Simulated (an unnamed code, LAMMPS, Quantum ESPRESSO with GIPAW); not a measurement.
# P8Al6CaO30: from melt to NMR spectrum, part 2 of 3

LAMMPS, the unnamed code and Quantum ESPRESSO with GIPAW; PBE.

So far: Making the glass; Relaxation by DFT.

### Step 3. Electric field gradients

Nuclei with spin above ½ feel the field gradient, which sets the width and offset of their lines. It is a ground-state property, so one SCF run gives it.

This step: DFT, PBE, plane waves, PAW, scalar-relativistic, field gradients; PAW set soft_1, on the relaxed atoms.

Input file input.yaml:

```yaml
crystal:
  lattice:
    - [8.52602477, -0.25623964, -0.00730668]
    - [-0.25623964, 8.89075699, 0.22425596]
    - [-0.00730668, 0.22425596, 8.57954743]
  atoms:
    - { symbol: P, position: [0.89690651, 0.78733876, 0.71641691] }
    - { symbol: P, position: [0.35745841, 0.57096006, 0.42533429] }
[... 37 atom lines left out ...]
    - { symbol: O, position: [0.09253196, 0.07751748, 0.34152172] }
    - { symbol: O, position: [0.93025596, 0.76771842, 0.13740272] }
    - { symbol: O, position: [0.72877801, 0.72796148, 0.70235096] }
    - { symbol: O, position: [0.96336444, 0.85901545, 0.55840573] }
    - { symbol: O, position: [0.59740964, 0.19550272, 0.05308524] }
    - { symbol: O, position: [0.42801294, 0.73565538, 0.40384112] }
  symmetry: { detect: false }
kpoints:
  mp_grid: { grid: [2, 2, 2] }
scf:
  occupations: { method: fixed }
hamiltonian:
  xc: pbe
  pseudopotentials: { kind: paw, frozen_core: stored, paw: { folder: soft_1 } }
output:
  forces: true
  stress: true
  efg: { quadrupole_moments_barn: { Al: 0.1466, Ca: -0.0408, O: -0.02558 } }
  write_density: true
  write_potential: true
  elf: true
  volumetric_format: npy
```

Started as:

```
$ dft run input.yaml --threads 4 --pin off --max-ram 14336MiB --backend cpu --events-out ev --progress --plain --runs-dir out
```

The log of the run:

```text
[... set-up, SCF cycles and energies left out ...]
--- PAW observables at the nuclei: V_zz in 10²¹ V/m², potentials from the cell's mean, atoms counted from 1 ---
  atom   1  P  V_zz =    -4.064994   η = 0.3057   by run symmetry: not_imposed
            electrostatic potential = -1487.082172 V   contact ρ = none
  atom   2  P  V_zz =    -1.155314   η = 0.6173   by run symmetry: not_imposed
            electrostatic potential = -1485.693653 V   contact ρ = none
  atom   3  P  V_zz =    +1.585738   η = 0.2428   by run symmetry: not_imposed
            electrostatic potential = -1486.285117 V   contact ρ = none
  atom   4  P  V_zz =    +6.273960   η = 0.8487   by run symmetry: not_imposed
            electrostatic potential = -1485.936215 V   contact ρ = none
  atom   5  P  V_zz =    -5.664897   η = 0.1578   by run symmetry: not_imposed
            electrostatic potential = -1485.012358 V   contact ρ = none
  atom   6  P  V_zz =    -2.548607   η = 0.3775   by run symmetry: not_imposed
            electrostatic potential = -1486.962813 V   contact ρ = none
  atom   7  P  V_zz =    +5.305497   η = 0.4491   by run symmetry: not_imposed
            electrostatic potential = -1485.269701 V   contact ρ = none
  atom   8  P  V_zz =    +5.310462   η = 0.1299   by run symmetry: not_imposed
            electrostatic potential = -1485.513240 V   contact ρ = none
  atom   9  Al V_zz =    +2.309959   η = 0.8408   by run symmetry: not_imposed   C_q = +8.1883 MHz
            electrostatic potential = -1224.666848 V   contact ρ = none
  atom  10  Al V_zz =    +1.671858   η = 0.7341   by run symmetry: not_imposed   C_q = +5.9264 MHz
            electrostatic potential = -1224.051043 V   contact ρ = none
  atom  11  Al V_zz =    -2.555382   η = 0.6815   by run symmetry: not_imposed   C_q = -9.0582 MHz
            electrostatic potential = -1224.391771 V   contact ρ = none
  atom  12  Al V_zz =    -1.840969   η = 0.5526   by run symmetry: not_imposed   C_q = -6.5258 MHz
            electrostatic potential = -1224.104013 V   contact ρ = none
  atom  13  Al V_zz =    +2.183622   η = 0.7000   by run symmetry: not_imposed   C_q = +7.7404 MHz
            electrostatic potential = -1224.575862 V   contact ρ = none
  atom  14  Al V_zz =    -1.340903   η = 0.5145   by run symmetry: not_imposed   C_q = -4.7532 MHz
            electrostatic potential = -1224.486272 V   contact ρ = none
  atom  15  Ca V_zz =    +5.376203   η = 0.2143   by run symmetry: not_imposed   C_q = -5.3038 MHz
            electrostatic potential = -2211.485767 V   contact ρ = none
  atom  16  O  V_zz =   +11.947156   η = 0.0923   by run symmetry: not_imposed   C_q = -7.3896 MHz
            electrostatic potential = -618.126893 V   contact ρ = none
  atom  17  O  V_zz =   +10.195592   η = 0.5318   by run symmetry: not_imposed   C_q = -6.3062 MHz
            electrostatic potential = -617.871248 V   contact ρ = none
  atom  18  O  V_zz =   +11.133733   η = 0.0415   by run symmetry: not_imposed   C_q = -6.8865 MHz
            electrostatic potential = -617.566098 V   contact ρ = none
  atom  19  O  V_zz =   +10.115134   η = 0.3558   by run symmetry: not_imposed   C_q = -6.2564 MHz
            electrostatic potential = -618.679605 V   contact ρ = none
  atom  20  O  V_zz =   +12.408615   η = 0.1114   by run symmetry: not_imposed   C_q = -7.6750 MHz
            electrostatic potential = -617.379228 V   contact ρ = none
  atom  21  O  V_zz =   +10.936997   η = 0.1215   by run symmetry: not_imposed   C_q = -6.7648 MHz
            electrostatic potential = -617.663874 V   contact ρ = none
  atom  22  O  V_zz =   +12.244214   η = 0.0634   by run symmetry: not_imposed   C_q = -7.5733 MHz
            electrostatic potential = -617.854024 V   contact ρ = none
  atom  23  O  V_zz =   +11.671504   η = 0.3385   by run symmetry: not_imposed   C_q = -7.2191 MHz
            electrostatic potential = -617.671104 V   contact ρ = none
  atom  24  O  V_zz =   +11.914097   η = 0.1616   by run symmetry: not_imposed   C_q = -7.3691 MHz
            electrostatic potential = -618.193785 V   contact ρ = none
  atom  25  O  V_zz =    +9.066390   η = 0.1365   by run symmetry: not_imposed   C_q = -5.6078 MHz
[...]
atom  26  O  V_zz =   +11.083390   η = 0.2136   by run symmetry: not_imposed   C_q = -6.8553 MHz
[...]
atom  27  O  V_zz =   +11.414152   η = 0.2955   by run symmetry: not_imposed   C_q = -7.0599 MHz
[...]
atom  28  O  V_zz =   +11.690445   η = 0.1685   by run symmetry: not_imposed   C_q = -7.2308 MHz
[...]
atom  29  O  V_zz =    +8.704468   η = 0.1916   by run symmetry: not_imposed   C_q = -5.3839 MHz
[...]
atom  30  O  V_zz =   +11.479404   η = 0.1509   by run symmetry: not_imposed   C_q = -7.1003 MHz
[...]
atom  31  O  V_zz =   +10.792401   η = 0.0697   by run symmetry: not_imposed   C_q = -6.6753 MHz
[...]
atom  32  O  V_zz =   +11.253095   η = 0.1404   by run symmetry: not_imposed   C_q = -6.9603 MHz
[...]
atom  33  O  V_zz =   +15.183786   η = 0.2041   by run symmetry: not_imposed   C_q = -9.3915 MHz
[...]
atom  34  O  V_zz =   +12.964341   η = 0.0975   by run symmetry: not_imposed   C_q = -8.0187 MHz
[...]
atom  35  O  V_zz =   +15.530701   η = 0.1554   by run symmetry: not_imposed   C_q = -9.6061 MHz
[...]
atom  36  O  V_zz =   +10.492030   η = 0.3582   by run symmetry: not_imposed   C_q = -6.4895 MHz
[...]
atom  37  O  V_zz =   +11.060251   η = 0.1621   by run symmetry: not_imposed   C_q = -6.8410 MHz
[...]
atom  38  O  V_zz =    +9.311064   η = 0.0939   by run symmetry: not_imposed   C_q = -5.7591 MHz
            electrostatic potential = -619.384227 V   contact ρ = none
  atom  39  O  V_zz =    +5.602078   η = 0.9043   by run symmetry: not_imposed   C_q = -3.4650 MHz
            electrostatic potential = -619.325245 V   contact ρ = none
  atom  40  O  V_zz =   +10.965935   η = 0.1221   by run symmetry: not_imposed   C_q = -6.7827 MHz
            electrostatic potential = -618.189031 V   contact ρ = none
  atom  41  O  V_zz =   +11.410799   η = 0.0684   by run symmetry: not_imposed   C_q = -7.0578 MHz
            electrostatic potential = -618.527621 V   contact ρ = none
  atom  42  O  V_zz =    +9.314227   η = 0.0600   by run symmetry: not_imposed   C_q = -5.7611 MHz
            electrostatic potential = -619.555324 V   contact ρ = none
  atom  43  O  V_zz =    +9.991536   η = 0.3513   by run symmetry: not_imposed   C_q = -6.1800 MHz
            electrostatic potential = -618.705212 V   contact ρ = none
  atom  44  O  V_zz =   +15.271480   η = 0.2756   by run symmetry: not_imposed   C_q = -9.4457 MHz
            electrostatic potential = -616.326351 V   contact ρ = none
  atom  45  O  V_zz =   +12.550696   η = 0.0966   by run symmetry: not_imposed   C_q = -7.7629 MHz
            electrostatic potential = -617.762482 V   contact ρ = none
--- Band table (eV; the first three rows and the last of 8) ---
[...]
```

Run time: 29 s. Hardware: 4 threads of Arm Neoverse V2, shared host; peak memory 2.5 GiB; 1.9 min of CPU time.

The largest coupling is 9.6 MHz, on O35 (bridging P-O-P).

### Step 4. Ground state in pw.x

gipaw.x reads the ground state of pw.x, so the SCF is repeated there with files that carry the core reconstruction and a tight threshold. One k-point at (¼, ¼, ¼) stands for the zone, which converges faster than Γ at the same cost.

A patched development version of Quantum ESPRESSO. The PAW files were made with ld1.x from the pslibrary 1.0.0 recipes, with GIPAW reconstruction switched on.

Input file scf.in:

```
&control
  calculation = 'scf'
  prefix = 'x'
  outdir = './tmp/'
  pseudo_dir = './'
/
&system
  ibrav = 0
  nat = 45
  ntyp = 4
  ecutwfc = 50
  ecutrho = 330
  nbnd = 124
  nosym = .true.
/
&electrons
  conv_thr = 1.0d-09
  mixing_beta = 0.7
  electron_maxstep = 100
/
ATOMIC_SPECIES
  P 30.974 P.pbe-n-kjpaw_psl.1.0.0-gipaw.UPF
  Al 26.982 Al.pbe-n-kjpaw_psl.1.0.0-gipaw.UPF
  Ca 40.078 Ca.pbe-spn-kjpaw_psl.1.0.0-gipaw.UPF
  O 15.999 O.pbe-n-kjpaw_psl.1.0.0-gipaw.UPF
CELL_PARAMETERS angstrom
  8.52602477 -0.25623964 -0.00730668
  -0.25623964 8.89075699 0.22425596
  -0.00730668 0.22425596 8.57954743
ATOMIC_POSITIONS crystal
  P 0.89690651 0.78733876 0.71641691
  P 0.35745841 0.57096006 0.42533429
  P 0.20917824 0.10207521 0.20436082
  P 0.39673195 -0.02372888 0.69637009
  P 0.58736944 0.22074005 0.86934641
  P 0.85209640 0.60527472 0.14257299
  P 0.71660176 0.12893362 0.18468659
  P 0.87824298 0.29009057 0.68018692
  Al 0.18033378 0.45993832 0.11175251
  Al 0.69004565 0.42153325 0.40064591
  Al 0.15023534 0.53369352 0.76024269
  Al 0.48559355 0.92576133 0.37136623
  Al 0.96203370 0.93819800 0.03157124
  Al 0.06596992 0.03321090 0.54043506
  Ca 0.52940193 0.61967433 0.85211416
  O 0.24766151 0.54307139 0.28702168
  O 0.51026114 0.00151931 0.55622771
  O 0.65439317 0.97598440 0.25734555
  O 0.80155060 0.57198530 0.31592671
  O 0.72233013 0.25240091 0.30148600
  O 0.77539851 0.39611855 0.58735530
  O 0.49214723 0.46083804 0.42587458
  O 0.24125664 0.04971133 0.65369950
  O 0.22714566 0.26895674 0.15088571
  O 0.37854808 0.82027024 0.76910750
  O 0.86609756 0.10039110 0.09819576
  O 0.01692060 0.36563507 0.76245679
  O 0.97737482 0.49147646 0.10527431
  O 0.51988370 0.36296551 0.81650112
  O 1.01156141 0.66737158 0.77027351
  O 0.93031920 0.16555633 0.58286716
  O 0.36622876 0.04418637 0.26204429
  O 0.76199626 0.20440225 0.81168535
  O 0.26970938 0.54764447 0.58394797
  O 0.48444305 0.07559743 0.82997736
  O 0.15562854 1.00760584 0.06555706
  O 0.91491184 0.91658783 0.83594210
  O 0.70950980 0.58966776 0.03741769
  O 0.26227193 0.52509609 0.93135000
  O 0.09253196 0.07751748 0.34152172
  O 0.93025596 0.76771842 0.13740272
  O 0.72877801 0.72796148 0.70235096
  O 0.96336444 0.85901545 0.55840573
  O 0.59740964 0.19550272 0.05308524
  O 0.42801294 0.73565538 0.40384112
K_POINTS crystal
  1
  0.25 0.25 0.25 1
```

Started as:

```
$ mpirun -np 4 pw.x -in scf.in > scf.out
```

The log of the run:

```text
bravais-lattice index     =            0
     lattice parameter (alat)  =      16.1191  a.u.
     unit-cell volume          =    4382.1127 (a.u.)^3
     number of atoms/cell      =           45
     number of atomic types    =            4
     number of electrons       =       248.00
     number of Kohn-Sham states=          124
     kinetic-energy cutoff     =      50.0000  Ry
     charge density cutoff     =     330.0000  Ry
     scf convergence threshold =      1.0E-09
     mixing beta               =       0.7000
     number of iterations used =            8  plain     mixing
     Exchange-correlation= SLA-PW-PBX-PBC
                           (   1   4   3   4   0   0   0)
[...]
P                 5.00    30.97400     P ( 1.00)
     Al                3.00    26.98200     Al( 1.00)
     Ca               10.00    40.07800     Ca( 1.00)
     O                 6.00    15.99900     O ( 1.00)

     No symmetry found
[...]
number of k points=     1
[...]
Dense  grid:   443645 G-vectors     FFT dimensions: (  96, 100,  96)

     Smooth grid:   209319 G-vectors     FFT dimensions: (  75,  75,  75)

     Check: negative core charge=   -0.000003

     Initial potential from superposition of free atoms

     starting charge     247.9801, renormalised to     248.0000
     Starting wfcs are  184 randomized atomic wfcs

     Self-consistent Calculation

     iteration #  1     ecut=    50.00 Ry     beta= 0.70
     Davidson diagonalization with overlap
     ethr =  1.00E-02,  avg # of iterations =  2.0

     total energy              =   -2057.66977188 Ry
     estimated scf accuracy    <      15.52809120 Ry

     iteration #  2     ecut=    50.00 Ry     beta= 0.70
     Davidson diagonalization with overlap
     ethr =  6.26E-03,  avg # of iterations =  7.0

     total energy              =   -2067.20578420 Ry
     estimated scf accuracy    <       8.14795096 Ry

     iteration #  3     ecut=    50.00 Ry     beta= 0.70
     Davidson diagonalization with overlap
     ethr =  3.29E-03,  avg # of iterations =  2.0

     total energy              =   -2067.04568354 Ry
     estimated scf accuracy    <       2.04927796 Ry

     iteration #  4     ecut=    50.00 Ry     beta= 0.70
     Davidson diagonalization with overlap
     ethr =  8.26E-04,  avg # of iterations =  6.0

     total energy              =   -2068.64488971 Ry
     estimated scf accuracy    <       0.56931900 Ry

     iteration #  5     ecut=    50.00 Ry     beta= 0.70
     Davidson diagonalization with overlap
     ethr =  2.30E-04,  avg # of iterations =  4.0

     total energy              =   -2068.62613542 Ry
     estimated scf accuracy    <       0.24575560 Ry

     iteration #  6     ecut=    50.00 Ry     beta= 0.70
     Davidson diagonalization with overlap
     ethr =  9.91E-05,  avg # of iterations = 15.0

     total energy              =   -2068.70669772 Ry
     estimated scf accuracy    <       3.25069639 Ry

[...]
total energy              =   -2068.73988363 Ry
[...]
iteration # 31     ecut=    50.00 Ry     beta= 0.70
     Davidson diagonalization with overlap
     ethr =  1.76E-12,  avg # of iterations =  9.0

     total energy              =   -2068.73988363 Ry
     estimated scf accuracy    <          7.5E-09 Ry

     iteration # 32     ecut=    50.00 Ry     beta= 0.70
     Davidson diagonalization with overlap
     ethr =  1.76E-12,  avg # of iterations =  1.0

     total energy              =   -2068.73988363 Ry
     estimated scf accuracy    <          3.5E-09 Ry

     iteration # 33     ecut=    50.00 Ry     beta= 0.70
     Davidson diagonalization with overlap
     ethr =  1.42E-12,  avg # of iterations =  5.0

     End of self-consistent calculation
     [one-electron energies left out]

!    total energy              =   -2068.73988363 Ry
     total all-electron energy =    -14267.581713 Ry
     estimated scf accuracy    <          3.0E-10 Ry

     The total energy is the sum of the following terms:
     one-electron contribution =    -720.23295256 Ry
     hartree contribution      =     488.25744832 Ry
     xc contribution           =    -291.72717331 Ry
     ewald contribution        =    -653.90624548 Ry
     one-center paw contrib.   =    -891.13096061 Ry

     convergence has been achieved in  33 iterations
[...]
JOB DONE.
```

(Continued in part 3 of 3.)

[Banner, clock, file and message-heading lines were taken out of the pw.x and gipaw.x logs.]

[Logs are printed without paths, hosts, clocks, repeated set-up lines and the standing remarks that a program may print on its own settings, such as how far it seeks lower states.]

[Hosts, paths, dates, database ids (printed as entryN), source tags and the programs' standing remarks are cut or masked in the printed files.]

[Where a shifted k mesh is named, it is that of the shielding runs; field gradients and relaxations by the unnamed code can have run on the unshifted mesh.]

[This study's Quantum ESPRESSO runs used a patched development version (8.0dev).]
